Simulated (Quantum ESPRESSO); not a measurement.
# Si (4H polytype, cell built by hand): band edges, effective masses and transport, part 6 of 7

Aim: where do the bands of Si (4H polytype, cell built by hand) have their extrema, how heavy are electrons and holes, and what Seebeck coefficient follows?

Quantum ESPRESSO 7.5; DFT PBEsol, scalar-relativistic, plane waves, GBRV ultrasoft pseudopotentials.

So far. Step 4 (Ground state): At this level the gap is 0.45 eV on the k-mesh of the self-consistent run, which can miss the band edges. Step 6 (Bands along a path): The path shows an indirect gap of 0.45 eV (valence top at Γ, conduction bottom at M). The least direct gap is 1.22 eV. The relaxed cell has a = 3.832, c = 12.587 Å (conventional setting).

This is not the structure that Si takes at ambient pressure and room temperature (diamond type); it is a model or a phase of other conditions.

## Step 8: Locating the extrema

File bands.in:

```
 &control
  verbosity = 'high'
    calculation='bands',
    prefix='x',
    outdir='./tmp',
    pseudo_dir='./pseudo',
 /
 &system
  nbnd = 30
    ibrav=0,
    nat=8,
    ntyp=1,
    ecutwfc=40.0,
    ecutrho=240.0,
    occupations='fixed',
 /
 &electrons
  diago_full_acc = .true.
  diago_thr_init = 1.0d-9
    conv_thr=1.0d-12,
    mixing_beta=0.7,
    electron_maxstep=100,
 /
ATOMIC_SPECIES
 Si     28.0850  Si.upf
CELL_PARAMETERS angstrom
     3.831985191    0.000000000    0.000000000
    -1.915992595    3.318596522    0.000000000
     0.000000000    0.000000000   12.587338741
ATOMIC_POSITIONS crystal
 Si     0.666666667   0.333333333   0.655915678
 Si     0.000000000   0.000000000   0.906746421
 Si     0.333333333   0.666666667   0.155915678
 Si     0.000000000   0.000000000   0.406746421
 Si     0.666666667   0.333333333   0.844084322
 Si     0.000000000   0.000000000   0.093253579
 Si     0.333333333   0.666666667   0.344084322
 Si     0.000000000   0.000000000   0.593253579
K_POINTS crystal
 19
   0.000000000  0.458748222  0.000000000 1
   0.010691672  0.453402386  0.000000000 1
   0.000000000  0.468007481  0.000000000 1
   0.000000000  0.458748222  0.035120097 1
   0.007560154  0.461515430  0.000000000 1
   0.007560154  0.448420860  0.000000000 1
   0.007560154  0.454968145  0.024833659 1
   0.007560154  0.454968145 -0.024833659 1
   0.000000000  0.465295507  0.024833659 1
   0.000000000  0.465295507 -0.024833659 1
  -0.010691672  0.464094058  0.000000000 1
   0.000000000  0.449488963  0.000000000 1
   0.000000000  0.458748222 -0.035120097 1
  -0.007560154  0.455981014  0.000000000 1
  -0.007560154  0.469075584  0.000000000 1
  -0.007560154  0.462528299 -0.024833659 1
  -0.007560154  0.462528299  0.024833659 1
   0.000000000  0.452200937 -0.024833659 1
   0.000000000  0.452200937  0.024833659 1
```

Launch:

```
$ OMP_NUM_THREADS=1 mpirun -n 4 pw.x -nk 4 -in bands.in > bands.out
```

The program printed:

```text
[banner, memory and clock lines left out]
Program PWSCF v.7.5

     Atomic positions and unit cell read from directory:
     ./tmp/x.save/

     Message from routine setup:
     using ibrav=0 with symmetry is DISCOURAGED, use correct ibrav instead

     G-vector sticks info

     bravais-lattice index     =            0
     lattice parameter (alat)  =       7.2414  a.u.
     unit-cell volume          =    1080.2115 (a.u.)^3
     number of atoms/cell      =            8
     number of atomic types    =            1
     number of electrons       =        32.00
[...]
k = 0.0000 0.5404 0.0000 (  4612 PWs)   bands (ev):

[...]
11.1572  11.3727  11.7439  12.0016  12.0274  14.3164

          k = 0.0000 0.5297 0.0107 (  4616 PWs)   bands (ev):

[...]
11.0792  11.3778  11.8663  11.8802  12.1642  14.3144

     [... levels at further points cut ...]
          k = 0.0000 0.5222 0.0076 (  4610 PWs)   bands (ev):

[...]
1.9463   2.7434   3.3173   3.9334   3.9803   3.9939   4.5174   4.9695
     6.7156   7.0422   7.3119   7.6593   7.7707   9.0831   9.4653  10.5701
    11.0320  11.3913  11.9087  11.9153  12.1196  14.3001

     XML data file, pseudopotentials, collected wavefunctions
```

It took 11 s on 4 MPI ranks of Arm Neoverse V1, shared host; peak memory 0.1 GiB.

## Step 9: Curvature at the band edges

The curvature is taken from levels at small steps around each extremum, in 13 directions and at two step lengths.

File bands.in:

```
 &control
  verbosity = 'high'
    calculation='bands',
    prefix='x',
    outdir='./tmp',
    pseudo_dir='./pseudo',
 /
 &system
  nbnd = 30
    ibrav=0,
    nat=8,
    ntyp=1,
    ecutwfc=40.0,
    ecutrho=240.0,
    occupations='fixed',
 /
 &electrons
  diago_full_acc = .true.
  diago_thr_init = 1.0d-9
    conv_thr=1.0d-12,
    mixing_beta=0.7,
    electron_maxstep=100,
 /
ATOMIC_SPECIES
 Si     28.0850  Si.upf
CELL_PARAMETERS angstrom
     3.831985191    0.000000000    0.000000000
    -1.915992595    3.318596522    0.000000000
     0.000000000    0.000000000   12.587338741
ATOMIC_POSITIONS crystal
 Si     0.666666667   0.333333333   0.655915678
 Si     0.000000000   0.000000000   0.906746421
 Si     0.333333333   0.666666667   0.155915678
 Si     0.000000000   0.000000000   0.406746421
 Si     0.666666667   0.333333333   0.844084322
 Si     0.000000000   0.000000000   0.093253579
 Si     0.333333333   0.666666667   0.344084322
 Si     0.000000000   0.000000000   0.593253579
K_POINTS crystal
 212
   0.000000000  0.460768935  0.000000000 1
   0.024395175  0.448571348  0.000000000 1
   0.000000000  0.481895777  0.000000000 1
   0.000000000  0.460768935  0.080133487 1
   0.017249994  0.467082871  0.000000000 1
   0.017249994  0.437205005  0.000000000 1
   0.017249994  0.452143938  0.056662932 1
   0.017249994  0.452143938 -0.056662932 1
      [... 204 more points cut here ...]
```

The program printed:

```text
[banner, memory and clock lines left out]
Program PWSCF v.7.5

     Atomic positions and unit cell read from directory:
     ./tmp/x.save/

     Message from routine setup:
     using ibrav=0 with symmetry is DISCOURAGED, use correct ibrav instead

     G-vector sticks info

     bravais-lattice index     =            0
     lattice parameter (alat)  =       7.2414  a.u.
     unit-cell volume          =    1080.2115 (a.u.)^3
     number of atoms/cell      =            8
     number of atomic types    =            1
     number of electrons       =        32.00
     number of Kohn-Sham states=           30
     kinetic-energy cutoff     =      40.0000  Ry
     charge density cutoff     =     240.0000  Ry
     Exchange-correlation= SLA  PW   PSX  PSC
                           (   1   4  10   8   0   0   0)

     celldm(1)=   7.241403  celldm(2)=   0.000000  celldm(3)=   0.000000
     celldm(4)=   0.000000  celldm(5)=   0.000000  celldm(6)=   0.000000

     crystal axes: (cart. coord. in units of alat)
               a(1) = (   1.000000   0.000000   0.000000 )
               a(2) = (  -0.500000   0.866025   0.000000 )
               a(3) = (   0.000000   0.000000   3.284809 )

     reciprocal axes: (cart. coord. in units 2 pi/alat)
               b(1) = (  1.000000  0.577350 -0.000000 )
               b(2) = (  0.000000  1.154701  0.000000 )
               b(3) = (  0.000000 -0.000000  0.304432 )

     PseudoPot. # 1 for Si read from file:
     ./pseudo/Si.upf
     Pseudo is Ultrasoft + core correction, Zval =  4.0
     Using radial grid of  899 points,  6 beta functions with:
                l(1) =   0
                l(2) =   0
                l(3) =   1
                l(4) =   1
                l(5) =   2
                l(6) =   2
     Q(r) pseudized with  8 coefficients,  rinner =    0.900   0.900   0.900
                                                       0.900   0.900

     atomic species   valence    mass     pseudopotential
     Si                4.00    28.08500     Si( 1.00)

     24 Sym. Ops., with inversion, found (12 have fractional translation)

   Cartesian axes

     site n.     atom                  positions (alat units)
         1        Si     tau(   1) = (   0.5000000   0.2886751   2.1545576  )
         2        Si     tau(   2) = (   0.0000000   0.0000000   2.9784886  )
         3        Si     tau(   3) = (  -0.0000000   0.5773503   0.5121532  )
         4        Si     tau(   4) = (   0.0000000   0.0000000   1.3360842  )
         5        Si     tau(   5) = (   0.5000000   0.2886751   2.7726556  )
         6        Si     tau(   6) = (   0.0000000   0.0000000   0.3063202  )
         7        Si     tau(   7) = (  -0.0000000   0.5773503   1.1302512  )
         8        Si     tau(   8) = (   0.0000000   0.0000000   1.9487246  )

   Crystallographic axes

     site n.     atom                  positions (cryst. coord.)
         1        Si     tau(   1) = (  0.6666667  0.3333333  0.6559157  )
         2        Si     tau(   2) = (  0.0000000  0.0000000  0.9067464  )
         3        Si     tau(   3) = (  0.3333333  0.6666667  0.1559157  )
         4        Si     tau(   4) = (  0.0000000  0.0000000  0.4067464  )
         5        Si     tau(   5) = (  0.6666667  0.3333333  0.8440843  )
         6        Si     tau(   6) = (  0.0000000  0.0000000  0.0932536  )
         7        Si     tau(   7) = (  0.3333333  0.6666667  0.3440843  )
         8        Si     tau(   8) = (  0.0000000  0.0000000  0.5932536  )

     number of k points=   212
                       cart. coord. in units 2pi/alat
        k(    1) = (   0.0000000   0.5320501   0.0000000), wk =   0.0094340
        k(    2) = (   0.0243952   0.5320501   0.0000000), wk =   0.0094340
        k(    3) = (   0.0000000   0.5564453   0.0000000), wk =   0.0094340
        k(    4) = (   0.0000000   0.5320501   0.0243952), wk =   0.0094340
        k(    5) = (   0.0172500   0.5493001   0.0000000), wk =   0.0094340
        k(    6) = (   0.0172500   0.5148001   0.0000000), wk =   0.0094340
        [...]

                       cryst. coord.
        k(    1) = (   0.0000000   0.4607689   0.0000000), wk =   0.0094340
        k(    2) = (   0.0243952   0.4485713   0.0000000), wk =   0.0094340
        k(    3) = (   0.0000000   0.4818958   0.0000000), wk =   0.0094340
        k(    4) = (   0.0000000   0.4607689   0.0801335), wk =   0.0094340
        k(    5) = (   0.0172500   0.4670829   0.0000000), wk =   0.0094340
        k(    6) = (   0.0172500   0.4372050   0.0000000), wk =   0.0094340
        [...]

     Dense  grid:    67839 G-vectors     FFT dimensions: (  36,  36, 120)

     Smooth grid:    36905 G-vectors     FFT dimensions: (  30,  30,  96)

     Dynamical RAM for                 wfc:       2.11 MB

     Dynamical RAM for     wfc (w. buffer):       2.11 MB

     Dynamical RAM for           str. fact:       1.04 MB

     Dynamical RAM for           local pot:       0.00 MB

     Dynamical RAM for          nlocal pot:      10.14 MB

     Dynamical RAM for                qrad:       1.24 MB

     Dynamical RAM for          rho,v,vnew:       6.66 MB

     Dynamical RAM for           G-vectors:       4.16 MB

     Dynamical RAM for          h,s,v(r/c):       0.16 MB

     Dynamical RAM for          <psi|beta>:       0.07 MB

     Dynamical RAM for                 psi:       4.23 MB

     Dynamical RAM for                hpsi:       4.23 MB

     Dynamical RAM for                spsi:       4.23 MB

     Dynamical RAM for      wfcinit/wfcrot:       4.25 MB

     Dynamical RAM for           addusdens:      50.98 MB

     The potential is recalculated from file :
     ./tmp/x.save/charge-density

     Starting wfcs are   32 randomized atomic wfcs

     Band Structure Calculation
     Davidson diagonalization with overlap

     Computing kpt #:     1  of    53 on this pool

     Computing kpt #:     2  of    53 on this pool

     Computing kpt #:     3  of    53 on this pool

     Computing kpt #:     4  of    53 on this pool

     Computing kpt #:     5  of    53 on this pool

     Computing kpt #:     6  of    53 on this pool

     Computing kpt #:     7  of    53 on this pool

     Computing kpt #:     8  of    53 on this pool

     Computing kpt #:     9  of    53 on this pool

     Computing kpt #:    10  of    53 on this pool

     Computing kpt #:    11  of    53 on this pool

     Computing kpt #:    12  of    53 on this pool

     Computing kpt #:    13  of    53 on this pool

     Computing kpt #:    14  of    53 on this pool

     Computing kpt #:    15  of    53 on this pool

     Computing kpt #:    16  of    53 on this pool

[...]
Computing kpt #:    46  of    53 on this pool

     Computing kpt #:    47  of    53 on this pool

     Computing kpt #:    48  of    53 on this pool

     Computing kpt #:    49  of    53 on this pool

     Computing kpt #:    50  of    53 on this pool

     Computing kpt #:    51  of    53 on this pool

     Computing kpt #:    52  of    53 on this pool

     Computing kpt #:    53  of    53 on this pool

     ethr =  1.00E-09,  avg # of iterations = 68.6

     End of band structure calculation

          k = 0.0000 0.5321 0.0000 (  4618 PWs)   bands (ev):

    -3.6972  -3.1432  -3.0111  -1.7969  -1.5777  -0.9461  -0.3170   0.2395
     1.9831   2.6969   3.3093   3.9508   3.9613   3.9965   4.5250   4.9635
     6.7144   7.0078   7.2998   7.6496   7.7418   9.0713   9.4592  10.5940
    11.0949  11.3839  11.8114  12.0015  12.0269  14.3084

          k = 0.0244 0.5321 0.0000 (  4614 PWs)   bands (ev):

    -3.6921  -3.1385  -3.0066  -1.7979  -1.5722  -0.9444  -0.3166   0.2394
     1.9859   2.6904   3.2723   3.8728   3.9304   4.0441   4.5205   4.9164
     6.7660   7.0361   7.3321   7.6971   7.7745   9.1061   9.4195  10.6307
    11.0802  11.3023  11.7161  12.0967  12.0969  14.3014

          k = 0.0000 0.5564 0.0000 (  4602 PWs)   bands (ev):

    -3.6086  -3.1157  -2.9442  -1.8484  -1.5615  -1.0441  -0.2449   0.0376
     2.0639   2.6063   3.2970   3.9387   3.9494   4.0180   4.5359   4.9520
     6.7176   6.9474   7.2907   7.6071   7.7233   9.0482   9.4525  10.5949
    11.2776  11.3575  11.6163  12.0017  12.0279  14.3264

          k = 0.0000 0.5321 0.0244 (  4613 PWs)   bands (ev):

    -3.6930  -3.1875  -2.9618  -1.8482  -1.5288  -0.9434  -0.3220   0.2223
     2.0067   2.7138   3.3137   3.8623   3.9637   4.0547   4.5014   4.9524
     6.7186   7.0236   7.3536   7.5737   7.8385   9.0455   9.4805  10.4292
    11.0088  11.4346  11.6815  12.0231  12.3593  14.3532

     [... levels at further points cut ...]
          k = 0.0106-0.0106-0.0106 (  4659 PWs)   bands (ev):

    -5.8450  -5.1001  -4.9919  -3.5186  -0.8622   2.0159   2.3280   4.8819
     4.8984   5.3320   5.3471   5.4922   5.5056   6.0903   6.2491   6.2634
     7.5031   7.9662   8.3641   8.5269   8.5329   8.7337   9.0964   9.1074
     9.6503   9.8394   9.8486   9.9727   9.9820  12.7275

     XML data file, pseudopotentials, collected wavefunctions
```

Run time: 2.6 min. Hardware: 4 MPI ranks; peak memory 0.11 GiB; 10 min of CPU time.

This step gave:

- gap: 0.4464 eV
- least direct gap at the extrema: 1.216 eV

Principal masses from central differences at 0.008 and 0.03 1/Å; none where several bands meet, where no mass tensor could be fitted or where the gap at the point is too small for a parabola; 0.04 and 0.08 1/Å away from Γ, extrapolated to zero step, since the plane-wave count jumps with k. Band extrema:

```
      band     point      k1      k2   k3  valleys in the zone  degeneracy  E - E_VBM (eV)  direct gap there (eV)  m1 (m_e)  m2 (m_e)  m3 (m_e)  DOS mass of one valley (m_e)  conductivity mass (m_e)  non-parabolicity (1/eV)
conduction  Γ-M 0.92       0  0.4608    0                    6           1          0.4464                  1.751     0.116      1.33      1.57                         0.623                    0.299                      1.9
conduction         H  0.3333  0.3333  0.5                    2           2           1.165                  3.564         -         -         -                             -                        -                        -
conduction         Γ       0       0    0                    1           1           1.216                  1.216     0.121     0.121      1.58                         0.285                    0.175                        -
   valence         Γ       0       0    0                    1           2               0                  1.216         -         -         -                             -                        -                        -
```

Cartesian directions of the cell. Directional masses, by row:

| band | point | branch from the edge | offset from the edge (eV) | m along 100 (m_e) | m along 010 (m_e) | m along 001 (m_e) | m along 110 (m_e) | m along 101 (m_e) | m along 011 (m_e) | m along 111 (m_e) |
| --- | --- | --- | --- | --- | --- | --- | --- | --- | --- | --- |
| conduction | Γ-M 0.92 | 1 | 0 | 0.116 | 1.33 | 1.54 | 0.213 | 0.216 | 1.45 | 0.299 |
| conduction | H | 1 | 0 | 0.469 | 0.469 | 0.182 | 0.469 | 0.446 | 0.446 | 0.565 |
| conduction | H | 2 | 0 | 0.469 | 0.469 | 0.182 | 0.469 | 0.186 | 0.186 | 0.211 |
| conduction | Γ | 1 | 0 | 0.121 | 0.121 | 1.58 | 0.121 | 0.225 | 0.225 | 0.175 |
| valence | Γ | 1 | 0 | 0.797 | 0.815 | 0.624 | 0.806 | 0.703 | 0.706 | 0.735 |
| valence | Γ | 2 | 0 | 0.13 | 0.13 | 0.624 | 0.13 | 0.216 | 0.216 | 0.177 |

Band alignment, in eV, zero at the valence-band maximum:

```
                     energy (eV)
conduction Γ-M 0.92         0.45
       conduction H         1.17
       conduction H         1.17
       conduction Γ         1.22
          valence Γ         0.00
          valence Γ         0.00
```

The refined gap is 0.446 eV, 3 meV under the value on the ground-state mesh, which misses an extremum.

(Part 6 of 7 ends here.)

[Launcher and loader lines and one remark on files are left out of these logs.]

[Logs are printed without paths, hosts, clocks, repeated set-up lines and the standing remarks that a program may print on its own settings, such as how far it seeks lower states.]

[Hosts, paths, dates, database ids (printed as entryN), source tags and the programs' standing remarks are cut or masked in the printed files.]
